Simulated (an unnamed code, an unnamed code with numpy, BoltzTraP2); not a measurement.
# KLiBr2 (invented, alpha-NaFeO2 type): Seebeck coefficient, 600 K against p-type doping, fitted and tested on a withheld row

System: KLiBr2 (invented, alpha-NaFeO2 type), 1 Li, 1 K and 2 Br in the cell, space group R-3m. Cell as run: a = 7.514, b = 7.514, c = 7.514 Å, angles 32.2, 32.2, 32.2°, 4 atoms. From the study “Carriers in KLiBr2 (invented, alpha-NaFeO2 type)”.

Method: DFT PBEsol, scalar-relativistic, plane waves, PAW (unnamed code). Settings shared by all rows: cutoff 420 eV. Semilocal functionals usually give gaps that are too small, and light masses that are too light along with them. Spin–orbit coupling is left out, which can shift and split bands of the heavier elements. The structure was built on a prototype and is not known to exist; its stability against other structures was not tested.

Boltzmann transport in rigid bands with a constant relaxation time, without phonon drag. Mean of the diagonal.

Computed values, one withheld:

| p-type doping (cm⁻³) | Seebeck coefficient, 600 K (μV/K) |
| --- | --- |
| 1.000e17 | ? |
| 1.000e18 | 824.9 |
| 3.000e18 | 730.2 |
| 1.000e19 | 626.5 |
| 3.000e19 | 531.9 |
| 1.000e20 | 428.5 |
| 3.000e20 | 334.7 |
| 1.000e21 | 234.2 |

**Question.** Fit the rows given and predict the Seebeck coefficient, 600 K at p-type doping = 1.000e17 cm⁻³.

**Law.** For a non-degenerate semiconductor the Seebeck coefficient moves by (k/e) ln 10 = 198 μV/K for each decade of carriers, a straight line in log10 n. Only rows with |S| over 200 μV/K (a picked bound, near the onset of degeneracy) and past any maximum of |S| are used. In symbols, S = c0 + c1 log10 n, with Seebeck coefficient, 600 K in μV/K.

**Fit.** Least squares on 7 rows: the means are 19.4901 for log10 n and 530.129 for the value; the sums about the means are Sxx = 7.00091 and Sxy = -1380.7. So c1 = Sxy/Sxx = -197.217 and c0 = 530.129 − c1 × 19.4901 = 4373.92.

| p-type doping (cm⁻³) | log10 n | computed | fit | computed − fit |
| --- | --- | --- | --- | --- |
| 1.000e18 | 18 | 824.9 | 824.01 | 0.89 |
| 3.000e18 | 18.477 | 730.2 | 729.94 | 0.26 |
| 1.000e19 | 19 | 626.5 | 626.80 | -0.30 |
| 3.000e19 | 19.477 | 531.9 | 532.72 | -0.82 |
| 1.000e20 | 20 | 428.5 | 429.58 | -1.08 |
| 3.000e20 | 20.477 | 334.7 | 335.51 | -0.81 |
| 1.000e21 | 21 | 234.2 | 232.36 | 1.84 |

The slope is -197 μV/K a decade, 99 % of the non-degenerate 198.

**Prediction.** At p-type doping = 1.000e17 cm⁻³, log10 n = 17, so the law predicts 1021.23 μV/K. The computed value is 1023.3 μV/K, 2.07 above the prediction (0.2 % of it). The row lies beyond the fitted rows, so this is an extrapolation. The miss is 2.1 times the rms residual of the fit, 0.99.

Wall times in the study that this comes from, which may hold more runs than are used here (unnamed code, PBEsol, KLiBr2, 4 atoms, k-mesh 6×6×6, cutoff 420 eV), all on 2 threads of AMD EPYC 9R45 (Zen 5), shared host:

| run | dense mesh | runs | wall time |
| --- | --- | --- | --- |
| SCF | – | 1 | 1.3 s |
| cell relaxation | – | 3 | 2.9 to 3.3 s each |
| SCF, dense-mesh levels and bands, from a saved state | 18×18×18 | 1 | 5.9 s |
| SCF and states at listed k-points, from a saved state | – | 1 | 1.6 s |

[Hosts, paths, dates, database ids (printed as entryN), source tags and the programs' standing remarks are cut or masked in the printed files.]
